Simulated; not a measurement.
**InO (P-6m2): phonons and vibrational spectra**

Aim: the vibrations of InO (P-6m2), their spectra, and whether the structure is stable.

Calculated with an electronic-structure code; DFT r2SCAN, scalar-relativistic, plane waves, PAW.

## Step 1: The structure

It takes space group P-6m2 (No. 187, hexagonal). The conventional cell has a = 3.454 Å, b = 3.454 Å, c = 15.877 Å, α = 90.00°, β = 90.00°, γ = 120.00°. In has 3 O at 2.15 Å nearest. O has 3 In at 2.15 Å nearest. Farther neighbours and most contacts between anions are not listed.

As a file:

```cif
data_structure
_symmetry_space_group_name_H-M 'P 1'
_symmetry_Int_Tables_number 1
_cell_length_a 3.4536
_cell_length_b 3.4536
_cell_length_c 15.8771
_cell_angle_alpha 90.000
_cell_angle_beta 90.000
_cell_angle_gamma 120.000
_cell_volume 164.00
loop_
_atom_site_label
_atom_site_type_symbol
_atom_site_fract_x
_atom_site_fract_y
_atom_site_fract_z
_atom_site_occupancy
In1 In 0.66667 0.33333 0.59002 1
In2 In 0.66667 0.33333 0.40998 1
O3 O 0.00000 0.00000 0.63987 1
O4 O 0.00000 0.00000 0.36013 1
```

## Step 2: Relaxation

Harmonic phonons are second derivatives at a point where the forces vanish, and they are wanted at zero stress, so atoms and cell are relaxed first.

Input file input.yaml:

```yaml
crystal:
  lattice:
    - [3.4536138013, 0.0, 0.0]
    - [-1.7268069007, 2.9909172868, 0.0]
    - [0.0, 0.0, 15.8771]
  atoms:
    - { symbol: In, position: [0.66666667, 0.33333333, 0.590021] }
    - { symbol: In, position: [0.66666667, 0.33333333, 0.409979] }
    - { symbol: O, position: [0.0, 0.0, 0.639867] }
    - { symbol: O, position: [0.0, 0.0, 0.360133] }
kpoints:
  mp_grid: { grid: [9, 9, 2] }
hamiltonian:
  xc: r2scan
scf:
  occupations: { method: gaussian, width: 0.02 }
output:
  forces: true
  stress: true
  eigenvalues: true
  write_density: true
  write_potential: true
  elf: true
  volumetric_format: npy
relax:
  adjacent_minimum: "off"
  f_tol: 0.005
  max_steps: 80
  cell: { stress_tol: 0.05 }
```

Started as:

```
$ dft run input.yaml --threads 4 --pin off --max-ram 7168MiB --backend cpu --events-out ev --progress --plain --runs-dir out
```

Numbers of over 12 decimals in the logs are rounded to 6 here.

What it wrote:

```text
Engine: dft, aarch64-unknown-linux-gnu
Pseudopotentials: kind: paw
Pseudopotential: In, paw, valence charge 13, recommended cutoff 500 eV (meta_gga), In.paw
Pseudopotential: O, paw, valence charge 6, recommended cutoff 500 eV (meta_gga), O.paw
Functional definition: r2SCAN
  parameter k0 = 0.174
  parameter k1 = 0.065
  parameter a1 = 4.9479
  exchange = r2scan_x(k0 = k0, k1 = k1, a1 = a1)
  correlation = r2scan_c
Crystal: 4 atoms, lattice volume = 164.002 Å³
Basis set: ecut = 500 eV, 4161 PW (Γ), exchange–correlation on 108×108×480 points (64 copies of the dense FFT grid, shifted against one another)
Bands: 23, of which v1, the nominal top of the filled ones, is band 19 counted from 1 (18 counted from 0)
Symmetry: 12 space group operations
Space group: P-6m2 (ITA 187), of the structure as read, at distance tolerance 5.5e-5 Å
k-points: 24 of 162 (time reversal used)
Non-local potential: In, projectors of the file, l = 0: 2, l = 1: 2, l = 2: 2, l = 3: 2
Non-local potential: O, projectors of the file, l = 0: 2, l = 1: 2, l = 2: 1
PAW form: soft (Blöchl's): semilocal exchange-correlation on the pseudo side does not see the compensation charge
PAW frozen core: In, regenerated for the run's functional (the file was generated under x = pbe(κ = 0.804, μ = 0.219515), c = pbe(β = 0.066725))
PAW frozen core: O, regenerated for the run's functional (the file was generated under x = pbe(κ = 0.804, μ = 0.219515), c = pbe(β = 0.066725))
PAW one-centre angular grid: In, 590 points (default); XC on 289 of its mesh's 2783 points in the sphere
PAW one-centre angular grid: O, 302 points (default); XC on 160 Gauss nodes
Initial density: superposition of atomic densities (neutral atoms: chi_scale 0, normalization atom), corrected by the library's trained network
Initial wavefunctions: pseudopotential atomic-orbital guess
Functional: x = r2scan, c = r2scan; τ floored in thin density (d = 2e-4 eV/Å³)
SCF iter   1: F=—  HF=-12360.541962 eV  |F-HF|=—  |Δ(HF+E_count)|=         —  Δρ=6.44e-3  dr2=4.49e-2  dr2_τ=8.52e-2  ethr=1.77e-3  ⟨swp⟩=7.9  Hψ=3132  notcnv=0
preconditioner: auto → Resta (q_TF=auto, 2.138 Å⁻¹)  ε∞=2.3  [insulator: Δε(μ)=0.764 eV  Ē_g=15.606 eV  σ=0.020 eV  W_gap=1.00  n_scr=28 (ndim 8)  ℏωp=17.9 eV  f_vac=0.557  D(μ)=0.00/eV (n_scr^D=0)  ε∞_Penn≈2.3  vacuum switching on, ρ_ref=1.8e-2 e/Å³]
SCF iter   2: F=—  HF=-12360.580224 eV  |F-HF|=—  |Δ(HF+E_count)|=   3.83e-2  Δρ=2.91e-3  dr2=1.10e-2  dr2_τ=4.32e-4  ethr=1.18e-4  ⟨swp⟩=3.1  Hψ=1344  notcnv=0
SCF iter   3: F=—  HF=-12360.582608 eV  |F-HF|=—  |Δ(HF+E_count)|=   2.38e-3  Δρ=2.06e-3  dr2=6.16e-3  dr2_τ=7.70e-4  ethr=2.88e-5  ⟨swp⟩=3.1  Hψ=1161  notcnv=0
SCF iter   4: F=—  HF=-12360.581546 eV  |F-HF|=—  |Δ(HF+E_count)|=   1.06e-3  Δρ=3.18e-4  dr2=1.68e-4  dr2_τ=2.29e-5  ethr=1.62e-5  ⟨swp⟩=2.6  Hψ=860  notcnv=0
SCF iter   5: F=—  HF=-12360.581612 eV  |F-HF|=—  |Δ(HF+E_count)|=   6.63e-5  Δρ=7.89e-5  dr2=6.93e-6  dr2_τ=5.32e-7  ethr=4.41e-7  ⟨swp⟩=3.0  Hψ=1136  notcnv=0
SCF iter   6: F=—  HF=-12360.581646 eV  |F-HF|=—  |Δ(HF+E_count)|=   3.43e-5  Δρ=2.31e-5  dr2=6.85e-7  dr2_τ=7.29e-8  ethr=1.82e-8  ⟨swp⟩=2.8  Hψ=1044  notcnv=0
SCF iter   7: F=-12360.581647 eV  HF=-12360.581647 eV  |F-HF|=1.83e-8  |Δ(HF+E_count)|=   4.28e-7  Δρ=3.66e-6  dr2=1.55e-8  dr2_τ=3.12e-9  ethr=2.63e-10  ⟨swp⟩=12.8  Hψ=5172  notcnv=0
SCF 1 converged in 7 iterations: F = -12360.581647 eV  dr2 = 1.55e-8
  greatest PAW one-centre occupation: 0.985 electrons in one spin orbital (limit 2), on the In atom at site 1 (counted from 0), in its partial waves of l = 2
relax step   1: F+E_penalty+E_count = -12360.58164688 eV  Δ(F+E_penalty+E_count) = +0.000e0 eV  max|allowed force component| = 4.065e-1 eV/Å  Δτ_max = 0.0000 Å  P = -1.745 GPa  Ω = 164.002 Å³  (7 SCF iters, dr2 threshold 1.00e-7 eV, accepted)
Crystal: 4 atoms, lattice volume = 159.969 Å³
Basis set: ecut = 500 eV, 4113 PW (Γ), exchange–correlation on 108×108×480 points (64 copies of the dense FFT grid, shifted against one another)
Initial density: handed on by an earlier stage of this run
Initial wavefunctions: those handed on with the density
iter 1 solved again at ethr=3.29e-4 eV; its pass at ethr=3.10e-3 eV (dr2=1.25e-1 eV) is discarded
SCF iter   1: F=—  HF=-12360.291374 eV  |F-HF|=—  |Δ(HF+E_count)|=         —  Δρ=1.10e-2  dr2=1.27e-1  dr2_τ=9.90e-1  ethr=3.29e-4  ⟨swp⟩=1.7  Hψ=3463  notcnv=0
preconditioner: auto → none  [insulator: Δε(μ)=1.057 eV  Ē_g=15.792 eV  σ=0.020 eV  W_gap=1.00  n_scr=16 (ndim 8)  ℏωp=18.1 eV  f_vac=0.572  D(μ)=0.00/eV (n_scr^D=0)  ε∞_Penn≈2.3]
SCF iter   2: F=—  HF=-12360.581776 eV  |F-HF|=—  |Δ(HF+E_count)|=   2.90e-1  Δρ=4.85e-3  dr2=2.59e-2  dr2_τ=5.11e-3  ethr=3.29e-4  ⟨swp⟩=3.4  Hψ=1210  notcnv=0
SCF iter   3: F=—  HF=-12360.577185 eV  |F-HF|=—  |Δ(HF+E_count)|=   4.59e-3  Δρ=2.55e-3  dr2=3.44e-3  dr2_τ=4.45e-4  ethr=6.83e-5  ⟨swp⟩=3.7  Hψ=1132  notcnv=0
SCF iter   4: F=—  HF=-12360.579208 eV  |F-HF|=—  |Δ(HF+E_count)|=   2.02e-3  Δρ=1.10e-3  dr2=3.08e-3  dr2_τ=1.54e-4  ethr=9.06e-6  ⟨swp⟩=3.9  Hψ=1253  notcnv=0
SCF iter   5: F=—  HF=-12360.578560 eV  |F-HF|=—  |Δ(HF+E_count)|=   6.48e-4  Δρ=2.80e-4  dr2=5.50e-5  dr2_τ=7.88e-6  ethr=8.10e-6  ⟨swp⟩=2.6  Hψ=968  notcnv=0
SCF iter   6: F=—  HF=-12360.578586 eV  |F-HF|=—  |Δ(HF+E_count)|=   2.55e-5  Δρ=7.12e-5  dr2=2.56e-6  dr2_τ=3.18e-7  ethr=1.45e-7  ⟨swp⟩=2.7  Hψ=1099  notcnv=0
SCF iter   7: F=-12360.578587 eV  HF=-12360.578587 eV  |F-HF|=5.80e-8  |Δ(HF+E_count)|=   1.88e-6  Δρ=1.12e-5  dr2=1.70e-7  dr2_τ=9.10e-9  ethr=1.05e-9  ⟨swp⟩=13.6  Hψ=5320  notcnv=0
SCF 2 converged in 7 iterations: F = -12360.578587 eV  dr2 = 1.70e-7
relax step   2: F+E_penalty+E_count = -12360.57858742 eV  Δ(F+E_penalty+E_count) = +3.059e-3 eV  max|allowed force component| = 6.926e-1 eV/Å  Δτ_max = 0.0934 Å  P = +0.613 GPa  Ω = 159.969 Å³  energy of the carried Pulay correction = +5.329e-4 eV  (7 SCF iters, dr2 threshold 4.00e-7 eV, rejected (line search))
Crystal: 4 atoms, lattice volume = 159.945 Å³
Basis set: ecut = 500 eV, 4077 PW (Γ), exchange–correlation on 108×108×480 points (64 copies of the dense FFT grid, shifted against one another)
iter 1 solved again at ethr=1.42e-4 eV; its pass at ethr=3.10e-3 eV (dr2=5.38e-2 eV) is discarded
SCF iter   1: F=—  HF=-12360.492454 eV  |F-HF|=—  |Δ(HF+E_count)|=         —  Δρ=7.45e-3  dr2=5.38e-2  dr2_τ=5.43e-1  ethr=1.42e-4  ⟨swp⟩=1.9  Hψ=3417  notcnv=0
preconditioner: auto → none  [insulator: Δε(μ)=0.523 eV  Ē_g=15.677 eV  σ=0.020 eV  W_gap=1.00  n_scr=16 (ndim 8)  ℏωp=18.1 eV  f_vac=0.560  D(μ)=0.00/eV (n_scr^D=0)  ε∞_Penn≈2.3]
SCF iter   2: F=—  HF=-12360.622556 eV  |F-HF|=—  |Δ(HF+E_count)|=   1.30e-1  Δρ=2.94e-3  dr2=1.96e-2  dr2_τ=1.51e-3  ethr=1.42e-4  ⟨swp⟩=3.5  Hψ=1227  notcnv=0
SCF iter   3: F=—  HF=-12360.619276 eV  |F-HF|=—  |Δ(HF+E_count)|=   3.28e-3  Δρ=2.30e-3  dr2=3.95e-3  dr2_τ=3.13e-4  ethr=5.15e-5  ⟨swp⟩=2.8  Hψ=1232  notcnv=0
SCF iter   4: F=—  HF=-12360.620240 eV  |F-HF|=—  |Δ(HF+E_count)|=   9.64e-4  Δρ=1.42e-3  dr2=2.18e-3  dr2_τ=3.17e-4  ethr=1.04e-5  ⟨swp⟩=2.4  Hψ=1150  notcnv=0
SCF iter   5: F=—  HF=-12360.619986 eV  |F-HF|=—  |Δ(HF+E_count)|=   2.54e-4  Δρ=2.37e-4  dr2=8.40e-5  dr2_τ=4.33e-6  ethr=5.74e-6  ⟨swp⟩=2.4  Hψ=838  notcnv=0
SCF iter   6: F=—  HF=-12360.619982 eV  |F-HF|=—  |Δ(HF+E_count)|=   4.21e-6  Δρ=6.70e-5  dr2=4.23e-6  dr2_τ=3.48e-7  ethr=2.21e-7  ⟨swp⟩=2.0  Hψ=1007  notcnv=0
SCF iter   7: F=—  HF=-12360.619978 eV  |F-HF|=—  |Δ(HF+E_count)|=   3.39e-6  Δρ=1.89e-5  dr2=7.93e-7  dr2_τ=1.27e-8  ethr=1.11e-8  ⟨swp⟩=2.2  Hψ=997  notcnv=0
SCF iter   8: F=—  HF=-12360.620001 eV  |F-HF|=—  |Δ(HF+E_count)|=   2.29e-5  Δρ=6.18e-6  dr2=8.58e-8  dr2_τ=1.34e-9  ethr=2.09e-9  ⟨swp⟩=2.8  Hψ=980  notcnv=0
SCF iter   9: F=—  HF=-12360.620001 eV  |F-HF|=—  |Δ(HF+E_count)|=   3.39e-9  Δρ=1.53e-6  dr2=5.74e-9  dr2_τ=1.50e-10  ethr=2.26e-10  ⟨swp⟩=2.3  Hψ=966  notcnv=0
SCF iter  10: F=-12360.620001 eV  HF=-12360.620001 eV  |F-HF|=2.00e-11  |Δ(HF+E_count)|=  3.71e-10  Δρ=1.46e-7  dr2=1.61e-11  dr2_τ=3.94e-12  ethr=1.00e-12  ⟨swp⟩=7.3  Hψ=4091  notcnv=0
SCF 3 converged in 10 iterations: F = -12360.620001 eV  dr2 = 1.61e-11
  greatest PAW one-centre occupation: 0.985 electrons in one spin orbital (limit 2), on the In atom at site 0 (counted from 0), in its partial waves of l = 2
relax step   3: F+E_penalty+E_count = -12360.62000131 eV  Δ(F+E_penalty+E_count) = -3.835e-2 eV  max|allowed force component| = 2.714e-2 eV/Å  Δτ_max = 0.0277 Å  P = -0.166 GPa  Ω = 159.945 Å³  energy of the carried Pulay correction = +5.361e-4 eV  (10 SCF iters, accepted)
[...]
relax step   4: F+E_penalty+E_count = -12360.62038779 eV  Δ(F+E_penalty+E_count) = -3.865e-4 eV  max|allowed force component| = 1.217e-3 eV/Å  Δτ_max = 0.0014 Å  P = +0.015 GPa  Ω = 159.412 Å³  energy of the carried Pulay correction = +6.075e-4 eV  (6 SCF iters, dr2 threshold 1.09e-7 eV, accepted)
Basis set: ecut = 500 eV, 4077 PW (Γ), exchange–correlation on 100×100×480 points (64 copies of the dense FFT grid, shifted against one another)
Initial wavefunctions: pseudopotential atomic-orbital guess (no wavefunctions were taken with the density)
iter 1 solved again at ethr=4.12e-8 eV; its pass at ethr=3.10e-3 eV (dr2=1.57e-5 eV) is discarded
SCF iter   1: F=—  HF=-12360.619725 eV  |F-HF|=—  |Δ(HF+E_count)|=         —  Δρ=4.49e-5  dr2=3.50e-7  dr2_τ=1.34e-6  ethr=4.12e-8  ⟨swp⟩=4.1  Hψ=5068  notcnv=0
preconditioner: auto → none  [insulator: Δε(μ)=0.717 eV  Ē_g=15.691 eV  σ=0.020 eV  W_gap=1.00  n_scr=16 (ndim 8)  ℏωp=18.1 eV  f_vac=0.562  D(μ)=0.00/eV (n_scr^D=0)  ε∞_Penn≈2.3]
SCF iter   2: F=—  HF=-12360.619748 eV  |F-HF|=—  |Δ(HF+E_count)|=   2.35e-5  Δρ=2.26e-5  dr2=1.00e-7  dr2_τ=8.63e-8  ethr=9.22e-10  ⟨swp⟩=2.2  Hψ=1020  notcnv=0
SCF iter   3: F=—  HF=-12360.619748 eV  |F-HF|=—  |Δ(HF+E_count)|=   2.14e-7  Δρ=1.00e-5  dr2=1.71e-7  dr2_τ=1.94e-8  ethr=2.64e-10  ⟨swp⟩=2.0  Hψ=1008  notcnv=0
SCF iter   4: F=—  HF=-12360.619748 eV  |F-HF|=—  |Δ(HF+E_count)|=   2.06e-8  Δρ=1.45e-6  dr2=1.61e-9  dr2_τ=5.98e-10  ethr=2.64e-10  ⟨swp⟩=2.9  Hψ=1033  notcnv=0
SCF iter   5: F=—  HF=-12360.619748 eV  |F-HF|=—  |Δ(HF+E_count)|=  6.33e-10  Δρ=4.15e-7  dr2=4.94e-11  dr2_τ=4.86e-11  ethr=4.23e-12  ⟨swp⟩=2.8  Hψ=1079  notcnv=0
SCF iter   6: F=-12360.619748 eV  HF=-12360.619748 eV  |F-HF|=2.91e-11  |Δ(HF+E_count)|=  7.28e-11  Δρ=1.31e-7  dr2=5.34e-12  dr2_τ=4.09e-12  ethr=1.00e-12  ⟨swp⟩=8.0  Hψ=3310  notcnv=0
SCF 5 converged in 6 iterations: F = -12360.619748 eV  dr2 = 5.34e-12
relax step   5: F+E_penalty+E_count = -12360.61974830 eV  Δ(F+E_penalty+E_count) = +6.395e-4 eV  max|allowed force component| = 1.280e-3 eV/Å  Δτ_max = 0.0000 Å  P = +0.016 GPa  Ω = 159.412 Å³  stress off target by 2.08e-2 GPa  SCF on the basis re-selected at this cell (its energy is not comparable with the rows above)  (6 SCF iters)
basis re-selected at this cell: Δ(F+E_penalty+E_count) = +6.395e-4 eV, ΔP = +0.001 GPa vs the last step (what re-selecting the basis moved, of the pressure what is left beyond the Pulay correction that the steps carried, after the strain that the cell walked since its last selection, with what the two solves' SCF thresholds leave and, on support functions, any second-order correction that the steps lacked; it is no measure of the basis error at this ecutwfc). The dense FFT grid was sized anew with the basis: this SCF ran on 25×25×120 points, the steps before it on 27×27×120, so part of this shift can come from that change (see relax.cell in the input reference). [rest of the remark cut]
WARN: The output density's exchange-correlation potential varies sharply where the density is thin. Do not read a vacuum level from v_tot or v_xc, or from such a field of the output density. On a cell that repeats whose density bears no net charge and no dipole along the vacuum's axis use v_es (v_loc + v_h of the components); under efield.dipole_correction with no amplitude use v_es + v_field, which holds any externa [...]
SCF converged after 6 iterations
Free energy (F): -12360.619748 eV
Harris-Foulkes:  -12360.619748 eV  (|F-HF|=2.91e-11)
Internal energy: -12360.619748 eV  (E = F + TS)
E sigma→0 (E₀):  -12360.619748 eV
Fermi energy:    -0.101481 eV
--- Per-component energies (eV) ---
  E_band       = -410.698873
  E_kinetic    = 837.974398
  E_local      = -16037.174573  (includes V_loc(G=0)·N_el)
  E_nonlocal   = 834.612670
  E_hartree    = 7526.945501
  E_xc         = -546.050841
  E_vxc        = -421.538226  (∫ρ·V_xc dr)
  E_paw        = -8693.865173  (= ΣΔE_a)
  E_vpaw       = -706.968184  (= ΣTr[D̂ρ^β])
  E_aug_tail   = 0.001980  (compensation charges beyond the density's cutoff)
  E_vtau       = 28.502115  (kinetic-family band-sum trace: ∫τ·v_τ [+ j·A + Jᵃ·Aᵃ] dr)
  E_ewald      = 3715.069081
  E_core_change = 1.867210  (= ΣΔE_core)
  E_smearing   = -0.000000  (= −TS)
  E_closure    = 0.000000  (closes the sum)
  Σ components = -12360.619748   (vs F -12360.619748, Δ=0.00e0)
--- Forces (eV/Å), atoms counted from 1 ---
  atom   1  In     0.00000000    -0.00000000    -0.00023245
  atom   2  In     0.00000000    -0.00000000     0.00023245
  atom   3  O      0.00000000    -0.00000000     0.00128024
  atom   4  O     -0.00000000    -0.00000000    -0.00128024
  max |Σ_I F_I| component: 2.41e-16 eV/Å
--- Stress (GPa, compression-positive) ---
        0.020819      -0.000000      -0.000000
       -0.000000       0.020819       0.000000
       -0.000000       0.000000       0.005159
  P = ⅓ Tr σ = 0.0156 GPa (0.156 kbar)
--- Band table (eV; the first three rows and the last of 24) ---
  k-point 0: bands = [... 15 lower, -2.3713, -2.3359, -2.3359, -1.3239, 0.2566, 3.3185, 6.1063, 6.2767]
  k-point 1: bands = [... 15 lower, -2.3713, -2.3359, -2.3359, -1.3239, 0.2566, 3.3194, 5.9170, 6.7064]
  k-point 2: bands = [... 15 lower, -2.7341, -2.4859, -2.4419, -1.1497, 0.8260, 3.7040, 6.3240, 6.4250]
  k-point 23: bands = [... 15 lower, -4.4565, -2.8462, -2.5783, -0.4599, 3.1926, 4.4544, 5.3602, 6.6993]
--- Relaxed structure (4 steps of the walk, 3 accepted, 1 SCFs on fresh bases) ---
  F+E_penalty+E_count = -12360.61974830 eV   max|allowed force component| = 1.280e-3 eV/Å   (the final SCF, on the basis selected at the relaxed cell)
  cell:  # Å, volume = 159.4122 Å³
    - [3.408780, 2.8492887270183883e-11, 0.0]
    - [-1.704390, 2.952090, 0.0]
    - [0.0, 0.0, 15.841377]
  atoms:
    - { symbol: In, position: [0.666667, 0.333333, 0.589257] }
    - { symbol: In, position: [0.666667, 0.333333, 0.410743] }
    - { symbol: O, position: [-9.251858607474687e-18, -1.8503717008154222e-17, 0.638075] }
    - { symbol: O, position: [-9.251858607474687e-18, -1.8503717008154222e-17, 0.361925] }
```

Wall time 56 s (4 threads of Arm Neoverse N1, shared host); peak memory 0.76 GiB; 3.4 min of CPU time.

Relaxation path:

```csv
step,energy less that of the first step (eV),largest force component (eV/Å),pressure (GPa),volume (Å³)
1,0.0000,0.4065,-1.74,164.00
2,0.0031,0.6926,0.61,159.97
3,-0.0384,0.0271,-0.17,159.95
4,-0.0387,0.0012,0.01,159.41
5*,-0.0381,0.0013,0.02,159.41
```

Relaxation steps marked * repeat the geometry before them on a plane-wave basis chosen anew for their cell, so energy and pressure can jump there. Relaxation step 2 was tried and not accepted.

Forces are held to the 12 operations that the run works with; a distortion that breaks them can't arise in this run.

```csv
"conventional cell, symmetrised",before,after,change
a (Å),3.454,3.409,-1.3 %
b (Å),3.454,3.409,-1.3 %
```

The atoms that moved most (Å, along periodic axes as changes of fractional coordinates times the final cell, across vacuum about the mean position):

```csv
atom,dx,dy,dz,length
O3,0.000,0.000,-0.033,0.033
O4,0.000,0.000,0.033,0.033
In2,0.000,0.000,0.015,0.015
In1,0.000,0.000,-0.015,0.015
```

Final coordinates:

```cif
data_structure
_symmetry_space_group_name_H-M 'P 1'
_symmetry_Int_Tables_number 1
_cell_length_a 3.4088
_cell_length_b 3.4088
_cell_length_c 15.8414
_cell_angle_alpha 90.000
_cell_angle_beta 90.000
_cell_angle_gamma 120.000
_cell_volume 159.41
loop_
_atom_site_label
_atom_site_type_symbol
_atom_site_fract_x
_atom_site_fract_y
_atom_site_fract_z
_atom_site_occupancy
In1 In 0.66667 0.33333 0.58926 1
In2 In 0.66667 0.33333 0.41074 1
O3 O 0.00000 0.00000 0.63808 1
O4 O 0.00000 0.00000 0.36192 1
```

Numbers from this step:

```
pressure           : 0.01560 GPa
gap on the k-mesh  : 0.7165 eV
volume per atom    : 39.85 Å³
direct gap on mesh : 1.580 eV
```

Valence density in the ca plane at fractional y = 0.333, with atoms of In within 0.2 Å of it. It is the smooth field of the valence electrons, not physical close to the nuclei.

Ten steps, logarithmic in the rise over the least value, from '0' (0 e/Å³) to '9' (11 e/Å³), each cell a mean:
```
00000000000000113444221234432100000000000000
00000000000000125787422357863100000000000000
00000000000000136998532479985200000000000000
00000000000000126898532368974100000000000000
00000000000000124665322246653100000000000000
00000000000000122332211123332100000000000000
00000000000000122221100111222210000000000000
00000000000000122211100011222210000000000000
00000000000000122222111112222110000000000000
```
Columns run along c (15.8 Å), rows up along a (3.4 Å). Atoms in or near the plane, at fractional coordinates: In at (0.59, 0.67), In at (0.41, 0.67).

ELF in the ca plane at fractional y = 0.333, with atoms of In within 0.2 Å of it. It is the smooth field of the valence electrons, not physical close to the nuclei.

Ten even steps from '0' (0.00) to '9' (0.58), each cell a mean:
```
00000000000001222334479544322210000000000000
00000000000000123112469531123100000000000000
00000000000000133000358420014210000000000000
00000000000000133001469430013200000000000000
00000000000000113334479543232110000000000000
00000000000002343233478533223431000000000000
00000000000024788532223222368853100000000000
00000000000025799631111112489863100000000000
00000000000013565322355432246642000000000000
```
Columns run along c (15.8 Å), rows up along a (3.4 Å). Atoms in or near the plane, at fractional coordinates: In at (0.59, 0.67), In at (0.41, 0.67).

Electrostatic potential energy in the ca plane at fractional y = 0.333, with atoms of In within 0.2 Å of it. With pseudopotentials it is smooth inside the atoms' cores, unlike the true potential.

Ten even steps from '0' (-41 eV) to '9' (6 eV), each cell a mean:
```
99999999999999986435788864357899999999999999
99999999999999873001488620015899999999999999
99999999999999861000278510003799999999999999
99999999999999861000378610004799999999999999
99999999999999985212688741136899999999999999
99999999999999998667899876678999999999999999
99999999999999999888999988889999999999999999
99999999999999999989999999999999999999999999
99999999999999998888899988888999999999999999
```
Columns run along c (15.8 Å; values clipped at the 3rd and 97th percentile), rows up along a (3.4 Å). Atoms in or near the plane, at fractional coordinates: In at (0.59, 0.67), In at (0.41, 0.67).

In this step the volume went from 41.00 to 39.85 Å³/atom.

[end of part 1 of 2]

[Logs are printed without paths, hosts, clocks, repeated set-up lines and the standing remarks that a program may print on its own settings, such as how far it seeks lower states.]

[Hosts, paths, dates, database ids (printed as entryN), source tags and the programs' standing remarks are cut or masked in the printed files.]
